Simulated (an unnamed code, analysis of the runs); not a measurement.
# Transmission past a defect: (2,2) C nanotube, B in place of one C, part 2 of 2

What does the defect do to the conductance?

unnamed code; DFT PBE, plane waves, PAW; relaxation of a wire's period (the session's first sound run).

So far. Step 3 (The perfect wire): At the computed energy nearest the Fermi level there are 2 channels a spin. Step 4 (Relaxation of the scattering region): The largest force component on a free atom ends at 0.052 eV/Å, under the limit of 0.07. B ends nearest to C at 1.55 Å, C at 1.55 Å and C at 1.58 Å.

## Step 5: Transmission between the leads (continued)

ELF in the ca plane at fractional y = 0.363, with atoms of C and B within 0.2 Å of it. It is the smooth field of the valence electrons, not physical close to the nuclei.

Values, 13 rows by 16 columns, each cell a mean:
```
0.00 0.00 0.00 0.00 0.00 0.00 0.00 0.00 0.00 0.00 0.00 0.00 0.00 0.00 0.00 0.00
0.01 0.01 0.03 0.00 0.02 0.02 0.00 0.02 0.01 0.01 0.01 0.00 0.03 0.01 0.01 0.03
0.07 0.07 0.19 0.03 0.15 0.11 0.03 0.16 0.08 0.13 0.12 0.03 0.19 0.07 0.07 0.19
0.38 0.38 0.52 0.30 0.48 0.43 0.31 0.52 0.49 0.54 0.45 0.30 0.52 0.38 0.38 0.52
0.73 0.73 0.69 0.66 0.73 0.75 0.69 0.69 0.61 0.73 0.72 0.66 0.70 0.73 0.73 0.70
0.52 0.52 0.40 0.48 0.46 0.50 0.50 0.38 0.56 0.52 0.47 0.48 0.39 0.52 0.52 0.40
0.53 0.53 0.26 0.63 0.34 0.45 0.61 0.24 0.55 0.44 0.33 0.64 0.26 0.53 0.53 0.26
0.69 0.69 0.71 0.53 0.74 0.75 0.59 0.71 0.52 0.79 0.73 0.53 0.71 0.69 0.69 0.71
0.61 0.61 0.71 0.50 0.70 0.66 0.57 0.71 0.62 0.78 0.67 0.50 0.70 0.61 0.61 0.71
0.24 0.24 0.55 0.09 0.47 0.34 0.17 0.59 0.22 0.42 0.48 0.09 0.54 0.24 0.24 0.55
0.07 0.07 0.22 0.02 0.18 0.11 0.04 0.24 0.04 0.12 0.18 0.02 0.21 0.07 0.07 0.22
0.01 0.01 0.02 0.00 0.02 0.01 0.01 0.03 0.00 0.01 0.02 0.00 0.02 0.01 0.01 0.02
0.00 0.00 0.00 0.00 0.00 0.00 0.00 0.00 0.00 0.00 0.00 0.00 0.00 0.00 0.00 0.00
```
Columns run along c (16.0 Å, from fractional 0.13 to 0.82 of the cell), rows up along a (9.5 Å). Atoms in or near the plane, at fractional coordinates: C at (0.17, 0.44), C at (0.17, 0.59), C at (0.28, 0.44), C at (0.28, 0.59), C at (0.39, 0.44), C at (0.39, 0.58), B at (0.50, 0.44), C at (0.50, 0.60), C at (0.61, 0.44), C at (0.61, 0.59), C at (0.72, 0.44), C at (0.72, 0.59).

Electrostatic potential energy in the ca plane at fractional y = 0.363, with atoms of C and B within 0.2 Å of it. With pseudopotentials it is smooth inside the atoms' cores, unlike the true potential.

Ten even steps from '0' (-57 eV) to '9' (4 eV), each cell a mean:
```
99999999999999999999999999999999999999999999
99999999999999999999999999999999999999999999
99999999999999999999999999999999999999999999
99999999999999999999999999999999999999999999
99999999999999999999999999999999999999999999
99999999999999999999999999999999999999999999
99999999999999999999999999999999999999999999
99889888988988898898888778888988998898889889
86347878634787874378776104777753687785358778
72006888300588850047885002788600278871017887
84127898511689861158987436898721488873137888
87568998755889875578998767899865689986468998
83016888400588850058886214888710278872027888
72005767300576740047675003766610166661016667
66457436644753564464147446623653663466366436
78888657888865688885358888734788875588888557
99999889999988999998889999988999998899999889
99999999999999999999999999999999999999999999
99999999999999999999999999999999999999999999
99999999999999999999999999999999999999999999
99999999999999999999999999999999999999999999
99999999999999999999999999999999999999999999
99999999999999999999999999999999999999999999
99999999999999999999999999999999999999999999
```
Columns run along c (16.0 Å, from fractional 0.13 to 0.82 of the cell; values clipped at the 3rd and 97th percentile), rows up along a (9.5 Å). Atoms in or near the plane, at fractional coordinates: C at (0.17, 0.44), C at (0.17, 0.59), C at (0.28, 0.44), C at (0.28, 0.59), C at (0.39, 0.44), C at (0.39, 0.58), B at (0.50, 0.44), C at (0.50, 0.60), C at (0.61, 0.44), C at (0.61, 0.59), C at (0.72, 0.44), C at (0.72, 0.59).

Valence density in the ca plane at fractional y = 0.363, with atoms of C and B within 0.2 Å of it. It is the smooth field of the valence electrons, not physical close to the nuclei.

Ten even steps from '0' (0.0 e/Å³) to '9' (2.0 e/Å³), each cell a mean:
```
00000000000000000000000000000000000000000000
00000000000000000000000000000000000000000000
00000000000000000000000000000000000000000000
00000000000000000000000000000000000000000000
00000000000000000000000000000000000000000000
00000000000000000000000000000000000000000000
00000000000000000000000000000000000000000000
22222222221122211112222333222211122221222222
45554333555433345543346776533456533345654334
47885323688532358864336887423578742347874324
26984112598411248952113775211379621137973112
25973101498310148841012453101279620126962102
36984212699521259952123333212479732237973213
68887545889754589975455325545698864468886446
66666666666666666667775435777666666666666666
32122443222244422234553212455322234432123443
10000111000011100011221001122100011110001111
00000000000000000000000000000000000000000000
00000000000000000000000000000000000000000000
00000000000000000000000000000000000000000000
00000000000000000000000000000000000000000000
00000000000000000000000000000000000000000000
00000000000000000000000000000000000000000000
00000000000000000000000000000000000000000000
```
Columns run along c (16.0 Å, from fractional 0.13 to 0.82 of the cell), rows up along a (9.5 Å). Atoms in or near the plane, at fractional coordinates: C at (0.17, 0.44), C at (0.17, 0.59), C at (0.28, 0.44), C at (0.28, 0.59), C at (0.39, 0.44), C at (0.39, 0.58), B at (0.50, 0.44), C at (0.50, 0.60), C at (0.61, 0.44), C at (0.61, 0.59), C at (0.72, 0.44), C at (0.72, 0.59).

The transmission at the computed energy nearest the Fermi level is 0.900, with 2 channels a spin open in the lead. The lead's Hamiltonian steps by 14.8 meV, which the program lets pass, though it counts in the error estimate.

## Step 6: Landauer integrals

This step: Landauer integrals over the computed T(E), interpolated linearly between its energies (analysis of the runs above).

Conductance and thermopower are moments of T(E) over the thermal window.

This step gave:

* conductance at 300 K, interpolated from T(E): 1.039 G₀

T(E) held rigid; rough near sharp steps of T(E). Table of conductance at 300 K by shift of the leads' level:

shift of the leads' level (eV), conductance at 300 K (G₀) and a bar from the least value:
```
   -1.150       0.94 #
   -1.050       0.94 #
   -0.950       0.94 #
   -0.800       0.94 #
   -0.700       0.93 #
   -0.600       0.93 #
   -0.500       0.93 #
   -0.400       0.94 #
   -0.250       1.15 #####
   -0.150       1.12 ####
   -0.050       0.86 
    0.050       1.30 #######
    0.150       1.53 ###########
    0.250       1.86 #################
    0.400       1.95 ###################
    0.500       1.98 ###################
    0.600       1.97 ###################
    0.700       1.90 ##################
    0.800       2.26 ########################
    0.950       2.54 ############################
    1.050       2.60 #############################
    1.150       2.64 ##############################
```

The two levels move by half the bias each and T(E) is held rigid. Table of current from the zero-bias T(E) by bias:

| bias (V) | current from the zero-bias T(E) (μA) |
| --- | --- |
| 0.000 | 0 |
| 0.100 | 8.16 |
| 0.200 | 16.7 |
| 0.300 | 26.3 |
| 0.400 | 37.2 |
| 0.500 | 48.8 |
| 0.600 | 60.4 |
| 0.700 | 71.7 |
| 0.800 | 82.9 |
| 0.900 | 94.1 |
| 1.000 | 105 |
| 1.100 | 117 |
| 1.200 | 128 |
| 1.300 | 139 |
| 1.400 | 150 |
| 1.500 | 161 |
| 1.600 | 173 |
| 1.700 | 186 |
| 1.800 | 199 |
| 1.900 | 212 |
| 2.000 | 226 |

## Step 7: Outcome

```
conductance, B in place of one C : 1.04 G₀
```

Summed over the computed window, 85 % of the lead's open channels pass the defect; the conductance at 300 K is 1.04 G₀. The energy step of 0.05 eV was too wide for the program's own thermal average, so the values at 300 K come from a linear interpolation of T(E) and are rough where T(E) is steep. Transport is coherent and elastic here: the atoms are frozen, so scattering by vibrations plays no part. The free region is short: held atoms still bear up to 0.6 eV/Å after a relaxation. A cutoff under the files' recommended one was taken to save time; its effect on T(E) was not tested here. A cell with an odd number of electrons ran without spin; a level of the scatterer near the Fermi level could split if spin were allowed.

Measured cost of this study's runs, whether or not they are used above (unnamed code), all on 4 threads of Arm Neoverse V2, shared host:

| run | level | formula | atoms | k-mesh | cutoff | wall time |
| --- | --- | --- | --- | --- | --- | --- |
| cell relaxation | PBE | C | 8 | 1×1×33 | 420 eV | 34 s |
| SCF and transmission | PBE | C | 8 | 1×1×31 | 340 eV | 1.8 min |
| relaxation of atoms | PBE, spin-polarised | BC71 | 72 | 1×1×1 | 340 eV | 69 s |
| SCF, transmission and DOS | PBE | BC71 | 72 | 1×1×4 | 340 eV | 6.1 min |

[Logs are printed without paths, hosts, clocks, repeated set-up lines and the standing remarks that a program may print on its own settings, such as how far it seeks lower states.]

[Hosts, paths, dates, database ids (printed as entryN), source tags and the programs' standing remarks are cut or masked in the printed files.]
